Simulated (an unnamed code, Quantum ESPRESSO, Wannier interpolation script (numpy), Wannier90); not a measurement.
# 1T CrTe2 monolayer: intrinsic Hall effects, part 2 of 3

How large a transverse current does the Berry curvature of 1T CrTe2 monolayer drive, and how does it follow the filling?

Quantum ESPRESSO and Wannier90; PBE, plane waves, spinors with spin–orbit coupling; Wannier interpolation.

So far. Step 4 (Self-consistent run): The run ends ferromagnetic, in the typed pattern.

## Step 8: Wannier90

Level of this step: PBE plane-wave DFT on spinors with spin-orbit coupling, PseudoDojo norm-conserving fully relativistic potentials; Wannier functions (Wannier90).

The subspace is chosen for smoothness across the zone with the frozen states kept; with no localisation steps the functions are the projections of the trial orbitals on that subspace.

w.win

```
num_wann = 28
num_bands = 94
exclude_bands = 1-28
dis_win_max = 19.29
dis_froz_max = 4.12
dis_num_iter = 100
dis_conv_tol = 1e-7
dis_mix_ratio = 0.8
num_iter = 0
conv_tol = 1e-6
conv_window = 4
num_print_cycles = 50
guiding_centres = true
spinors = true
spn_formatted = true
write_u_matrices = true
begin projections
f=0.000000,0.000000,0.500000:s;d
f=0.333333,0.666667,0.601559:s;p
f=0.666667,0.333333,0.398441:s;p
end projections
begin unit_cell_cart
ang
 3.71213624 0.00000000 -0.00000000
 -1.85606812 3.21480429 -0.00000000
 -0.00000000 -0.00000000 16.20000000
end unit_cell_cart
begin atoms_frac
Cr 0.00000000 0.00000000 0.50000000
Te 0.33333333 0.66666667 0.60155876
Te 0.66666667 0.33333333 0.39844124
end atoms_frac
mp_grid = 4 4 1
begin kpoints
 0.0000000000 0.0000000000 0.0000000000
 0.0000000000 0.2500000000 0.0000000000
 0.0000000000 0.5000000000 0.0000000000
 ... (the rest of the uniform mesh)
end kpoints
```

Launch:

```bash
$ OMP_NUM_THREADS=1 mpirun -n 4 wannier90.x w > wannier90.out
```

What it wrote:

```text
[excerpt: banners, tables of k-points and intermediate centres left out]
                                    SYSTEM
                                    ------
                              Lattice Vectors (Ang)
                    a_1     3.712136   0.000000  -0.000000
                    a_2    -1.856068   3.214804  -0.000000
                    a_3    -0.000000  -0.000000  16.200000
                   Unit Cell Volume:     193.32742  (Ang^3)
                        Reciprocal-Space Vectors (Ang^-1)
                    b_1     1.692606   0.977227   0.000000
                    b_2     0.000000   1.954453   0.000000
                    b_3     0.000000   0.000000   0.387851
 *----------------------------------------------------------------------------*
 |   Site       Fractional Coordinate          Cartesian Coordinate (Ang)     |
 +----------------------------------------------------------------------------+
 | cr   1   0.00000   0.00000   0.50000   |    0.00000   0.00000   8.10000    |
 | te   1   0.33333   0.66667   0.60156   |   -0.00000   2.14320   9.74525    |
 | te   2   0.66667   0.33333   0.39844   |    1.85607   1.07160   6.45475    |
 *----------------------------------------------------------------------------*
                                ------------
                                K-POINT GRID
                                ------------
             Grid size =  4 x  4 x  1      Total points =   16
 *---------------------------------- MAIN ------------------------------------*
 |  Number of Wannier Functions               :                28             |
 |  Number of Objective Wannier Functions     :                28             |
[... cut ...]
 | Iter  Delta Spread     RMS Gradient      Spread (Ang^2)            |<-- CONV
 +--------------------------------------------------------------------+<-- CONV
 Initial State
      0     0.489E+02     0.0000000000       48.9406375540             <-- CONV
 Final State
  WF centre and spread    1  (  0.000006,  0.000019,  8.100003 )     2.30429373
  WF centre and spread    2  (  0.000000,  0.000019,  8.099991 )     2.51935587
  WF centre and spread    3  ( -0.000000, -0.000000,  8.100000 )     0.79275196
  WF centre and spread    4  (  0.000000, -0.000000,  8.100000 )     1.32979577
  WF centre and spread    5  ( -0.000000,  0.000000,  8.100000 )     0.79384457
  WF centre and spread    6  (  0.000000,  0.000000,  8.100000 )     1.05068142
  WF centre and spread    7  (  0.000000,  0.000000,  8.100000 )     0.79384404
  WF centre and spread    8  ( -0.000000,  0.000000,  8.100000 )     1.05068065
  WF centre and spread    9  ( -0.000000,  0.000000,  8.100000 )     0.78459841
  WF centre and spread   10  ( -0.000000,  0.000000,  8.100000 )     1.15838453
  WF centre and spread   11  (  0.000000, -0.000000,  8.100000 )     0.78459843
  WF centre and spread   12  (  0.000000, -0.000000,  8.100000 )     1.15838428
  WF centre and spread   13  ( -0.000017,  2.143213,  9.722814 )     1.50562516
  WF centre and spread   14  ( -0.000017,  2.143213,  9.722277 )     1.49935971
  WF centre and spread   15  (  0.000001,  2.143205,  9.732174 )     2.59554773
  WF centre and spread   16  ( -0.000000,  2.143205,  9.774234 )     2.47003320
  WF centre and spread   17  (  0.000019,  2.143470,  9.698884 )     2.33652198
  WF centre and spread   18  (  0.000018,  2.132281,  9.721455 )     2.23299546
  WF centre and spread   19  ( -0.000000,  2.142685,  9.698884 )     2.33656747
  WF centre and spread   20  ( -0.000000,  2.154575,  9.721454 )     2.23306604
  WF centre and spread   21  (  1.856085,  1.071592,  6.477186 )     1.50562593
  WF centre and spread   22  (  1.856085,  1.071592,  6.477723 )     1.49935758
  WF centre and spread   23  (  1.856069,  1.071603,  6.467826 )     2.59554863
  WF centre and spread   24  (  1.856068,  1.071603,  6.425765 )     2.47002967
  WF centre and spread   25  (  1.856050,  1.071335,  6.501114 )     2.33651660
  WF centre and spread   26  (  1.856050,  1.082526,  6.478540 )     2.23298497
  WF centre and spread   27  (  1.856069,  1.072123,  6.501120 )     2.33657627
  WF centre and spread   28  (  1.856069,  1.060231,  6.478547 )     2.23306751
  Sum of centres and spreads ( 14.848554, 25.718491,226.799991 )    48.94063758
         Spreads (Ang^2)       Omega I      =    35.548849233
        ================       Omega D      =     0.087604755
                               Omega OD     =    13.304183566
    Final Spread (Ang^2)       Omega Total  =    48.940637554
 Writing checkpoint file w.chk... done
 *---------------------------------------------------------------------------*
 |                               PLOTTING                                    |
 *---------------------------------------------------------------------------*
 All done: wannier90 exiting
```

Numbers from this step:

```yaml
gauge_invariant_spread: 35.55 Å²
diagonal_spread: 0.08760 Å²
off_diagonal_spread: 13.30 Å²
total_spread: 48.94 Å²
```

## Step 9: Check of the interpolation

Before any sum the model is held against the path.

w.win

```
(the same file with)
geninterp = true
```

Launch:

```bash
$ OMP_NUM_THREADS=1 postw90.x w > geninterp.out
```

What it wrote:

```text
[excerpt: banners, tables of k-points and intermediate centres left out]
                                    SYSTEM
                                    ------
                              Lattice Vectors (Ang)
                    a_1     3.712136   0.000000  -0.000000
                    a_2    -1.856068   3.214804  -0.000000
                    a_3    -0.000000  -0.000000  16.200000
                   Unit Cell Volume:     193.32742  (Ang^3)
                        Reciprocal-Space Vectors (Ang^-1)
                    b_1     1.692606   0.977227   0.000000
                    b_2     0.000000   1.954453   0.000000
                    b_3     0.000000   0.000000   0.387851
 *----------------------------------------------------------------------------*
 |   Site       Fractional Coordinate          Cartesian Coordinate (Ang)     |
 +----------------------------------------------------------------------------+
 | cr   1   0.00000   0.00000   0.50000   |    0.00000   0.00000   8.10000    |
 | te   1   0.33333   0.66667   0.60156   |   -0.00000   2.14320   9.74525    |
 | te   2   0.66667   0.33333   0.39844   |    1.85607   1.07160   6.45475    |
 *----------------------------------------------------------------------------*
 *-------------------------------- POSTW90 -----------------------------------*
 |  Number of Wannier Functions               :                28             |
 |  Number of electrons per state             :                 1             |
 |  Scissor shift applied to conduction bands :             0.000             |
 |  Number of valence bands                   :       not defined             |
 |  Fermi energy (eV)                         :             0.000             |
 |  Output verbosity (1=low, 5=high)          :                 1             |
[... cut ...]
 *----------------------------------------------------------------------------*
 *----------------------------------------------------------------------------*
 *------------------------Generic Band Interpolation--------------------------*
 |  Compute Properties at given k-points      :                 T             |
 |  Calculate band gradients                  :                 F             |
 |  Write data into a single file             :                 T             |
 *----------------------------------------------------------------------------*
 *---------------------------------- K-MESH ----------------------------------*
 +----------------------------------------------------------------------------+
 |                    Distance to Nearest-Neighbour Shells                    |
 |                    ------------------------------------                    |
 |          Shell             Distance (Ang^-1)          Multiplicity         |
 |          -----             -----------------          ------------         |
 +----------------------------------------------------------------------------+
 | The b-vectors are chosen automatically                                     |
 | The following shells are used:                       1,  2                 |
 +----------------------------------------------------------------------------+
 |                        Shell   # Nearest-Neighbours                        |
 |                        -----   --------------------                        |
 |                          1               2                                 |
 |                          2               6                                 |
 +----------------------------------------------------------------------------+
 | Completeness relation is fully satisfied [Eq. (B1), PRB 56, 12847 (1997)]  |
 +----------------------------------------------------------------------------+
 |                  b_k Vectors (Ang^-1) and Weights (Ang^2)                  |
 |                  ----------------------------------------                  |
 |            No.         b_k(x)      b_k(y)      b_k(z)        w_b           |
 |            ---        --------------------------------     --------        |
 +----------------------------------------------------------------------------+
 |                           b_k Directions (Ang^-1)                          |
 |                           -----------------------                          |
 |            No.           x           y           z                         |
 |            ---        --------------------------------                     |
 +----------------------------------------------------------------------------+
 Reading restart information from file w.chk :
 written on   at 20:57:54 ... done
 *---------------------------------------------------------------------------*
 |                      Generic Band Interpolation routines                  |
 *---------------------------------------------------------------------------*
 |                                All done.                                  |
 *---------------------------------------------------------------------------*
 *===========================================================================*
 *===========================================================================*
 All done: postw90 exiting
```

Wannier model against the run's bands. Electronic bands along the path, in eV, zero at the Fermi level; # counts the bands kept:

| point | #12 | #13 | #14 | #15 | #16 | #17 | #18 | #19 |
| --- | --- | --- | --- | --- | --- | --- | --- | --- |
| Γ | 1.02 | 1.18 | 1.64 | 1.65 | 1.71 | 1.77 | 1.87 | 2.75 |
| halfway | -0.71 | -0.10 | 0.02 | 0.72 | 1.40 | 1.45 | 2.47 | 2.50 |
| M | -0.71 | -0.58 | -0.53 | -0.48 | 1.07 | 2.05 | 2.40 | 2.42 |
| halfway | -1.42 | -0.71 | -0.52 | -0.36 | 1.61 | 1.74 | 2.02 | 2.41 |
| K | -1.42 | -0.82 | -0.45 | -0.37 | 1.60 | 1.71 | 2.27 | 2.39 |
| halfway | -0.76 | -0.48 | -0.18 | 0.38 | 1.62 | 1.84 | 2.01 | 2.16 |
| Γ | 1.02 | 1.18 | 1.64 | 1.65 | 1.71 | 1.77 | 1.87 | 2.75 |

The same for DFT:

| point | #12 | #13 | #14 | #15 | #16 | #17 | #18 | #19 |
| --- | --- | --- | --- | --- | --- | --- | --- | --- |
| Γ | 1.02 | 1.18 | 1.64 | 1.65 | 1.71 | 1.77 | 1.87 | 2.75 |
| M | -0.71 | -0.58 | -0.53 | -0.48 | 1.07 | 2.05 | 2.40 | 2.42 |
| K | -1.45 | -0.83 | -0.39 | -0.33 | 1.49 | 1.56 | 2.25 | 2.42 |
| Γ | 1.02 | 1.18 | 1.64 | 1.65 | 1.71 | 1.77 | 1.87 | 2.75 |

Numbers from this step:

```yaml
miss_along_the_path_near_the_fermi_energy_r_m_s: 0.0375 eV
miss_along_the_path_near_the_fermi_energy_largest: 0.1325 eV
```

## Step 10: Hall conductivity by postw90

postw90 sums the same curvature point by point at zero temperature, here on a coarse mesh as a check of size and sign.

w.win

```
(the same file with)
berry = true
berry_task = ahc
berry_kmesh = 48 48 1
berry_curv_adpt_kmesh = 5
berry_curv_adpt_kmesh_thresh = 100
fermi_energy_min = 0.1243
fermi_energy_max = 2.1243
fermi_energy_step = 0.1
```

Launch:

```bash
$ OMP_NUM_THREADS=1 mpirun -n 4 postw90.x w > ahc.out
```

What it wrote:

```text
[excerpt: banners, tables of k-points and intermediate centres left out]
                                    SYSTEM
                                    ------
                              Lattice Vectors (Ang)
                    a_1     3.712136   0.000000  -0.000000
                    a_2    -1.856068   3.214804  -0.000000
                    a_3    -0.000000  -0.000000  16.200000
                   Unit Cell Volume:     193.32742  (Ang^3)
                        Reciprocal-Space Vectors (Ang^-1)
                    b_1     1.692606   0.977227   0.000000
                    b_2     0.000000   1.954453   0.000000
                    b_3     0.000000   0.000000   0.387851
 *----------------------------------------------------------------------------*
 |   Site       Fractional Coordinate          Cartesian Coordinate (Ang)     |
 +----------------------------------------------------------------------------+
 | cr   1   0.00000   0.00000   0.50000   |    0.00000   0.00000   8.10000    |
 | te   1   0.33333   0.66667   0.60156   |   -0.00000   2.14320   9.74525    |
 | te   2   0.66667   0.33333   0.39844   |    1.85607   1.07160   6.45475    |
 *----------------------------------------------------------------------------*
 *-------------------------------- POSTW90 -----------------------------------*
 |  Number of Wannier Functions               :                28             |
 |  Number of electrons per state             :                 1             |
 |  Scissor shift applied to conduction bands :             0.000             |
 |  Number of valence bands                   :       not defined             |
 |  Fermi energy     :      21 steps from    0.124 to    2.124 eV             |
 |  Output verbosity (1=low, 5=high)          :                 1             |
[... cut ...]
 ==========     0.2491     0.0032    53.0478
 Fermi energy (ev):    1.1243
  Points triggering refinement:    1( 0.04%)
 AHC (S/cm)       x          y          z
 ==========     0.2048     0.0625    39.7287
 Fermi energy (ev):    1.2243
  Points triggering refinement:    0( 0.00%)
 AHC (S/cm)       x          y          z
 ==========     0.0724     0.0751    60.5008
 Fermi energy (ev):    1.3243
  Points triggering refinement:    0( 0.00%)
 AHC (S/cm)       x          y          z
 ==========     0.1240    -0.2115    82.3818
 Fermi energy (ev):    1.4243
  Points triggering refinement:    0( 0.00%)
 AHC (S/cm)       x          y          z
 ==========     0.0914    -0.1916    71.5843
 Fermi energy (ev):    1.5243
  Points triggering refinement:    1( 0.04%)
 AHC (S/cm)       x          y          z
 ==========    -0.0390    -0.5424    63.0165
 Fermi energy (ev):    1.6243
  Points triggering refinement:    0( 0.00%)
 AHC (S/cm)       x          y          z
 ==========    -0.1311    -0.6351    68.7517
 Fermi energy (ev):    1.7243
  Points triggering refinement:    0( 0.00%)
 AHC (S/cm)       x          y          z
 ==========     0.0092    -0.8369    49.5809
 Fermi energy (ev):    1.8243
  Points triggering refinement:    0( 0.00%)
 AHC (S/cm)       x          y          z
 ==========     0.0516    -0.9819    19.1950
 Fermi energy (ev):    1.9243
  Points triggering refinement:    0( 0.00%)
 AHC (S/cm)       x          y          z
 ==========    -0.1306    -1.0110     6.6686
 Fermi energy (ev):    2.0243
  Points triggering refinement:    0( 0.00%)
 AHC (S/cm)       x          y          z
 ==========    -0.0137    -0.8349   -28.2323
 Fermi energy (ev):    2.1243
  Points triggering refinement:    0( 0.00%)
 AHC (S/cm)       x          y          z
 ==========     0.0741    -0.5302   -70.9212
 *===========================================================================*
 *===========================================================================*
 All done: postw90 exiting
```

T = 0 K, mesh [48, 48, 1]. The anomalous Hall conductivity, xy by shift of the Fermi energy, zero at the Fermi energy typed for the model:

| shift of the Fermi energy (eV) | anomalous Hall conductivity, xy (e²/h) |
| --- | --- |
| -1.000 | -2.35 |
| -0.900 | -2.98 |
| -0.800 | -0.281 |
| -0.700 | -0.567 |
| -0.600 | 0.316 |
| -0.500 | 0.612 |
| -0.400 | -0.014 |
| -0.300 | 0.409 |
| -0.200 | 0.357 |
| -0.100 | 0.222 |
| 0.000 | 0.166 |
| 0.100 | 0.253 |
| 0.200 | 0.345 |
| 0.300 | 0.299 |
| 0.400 | 0.263 |
| 0.500 | 0.288 |
| 0.600 | 0.207 |
| 0.700 | 0.08 |
| 0.800 | 0.028 |
| 0.900 | -0.118 |
| 1.000 | -0.296 |

The scan is centred on the Fermi energy typed for the model. At zero temperature and on this coarse mesh it is a rough check: at zero shift it gives 0.166 against 0.218 from the script's dense sum, whose Fermi energy is moved by -30 meV.

(Part 2 of 3 ends here.)

[Logs and program files are shortened in this print: banners, set-up blocks, solver, clock and traceback lines can be left out without a mark of their own.]

[Logs are printed without paths, hosts, clocks, repeated set-up lines and the standing remarks that a program may print on its own settings, such as how far it seeks lower states.]

[Hosts, paths, dates, database ids (printed as entryN), source tags and the programs' standing remarks are cut or masked in the printed files.]

[Where a cell is said to come from a database of computed structures, the database is the Materials Project.]

[Lattice constants of own cells that a recipe calls measured were typed without a cited source.]

[This study's Quantum ESPRESSO runs used version 7.5.]
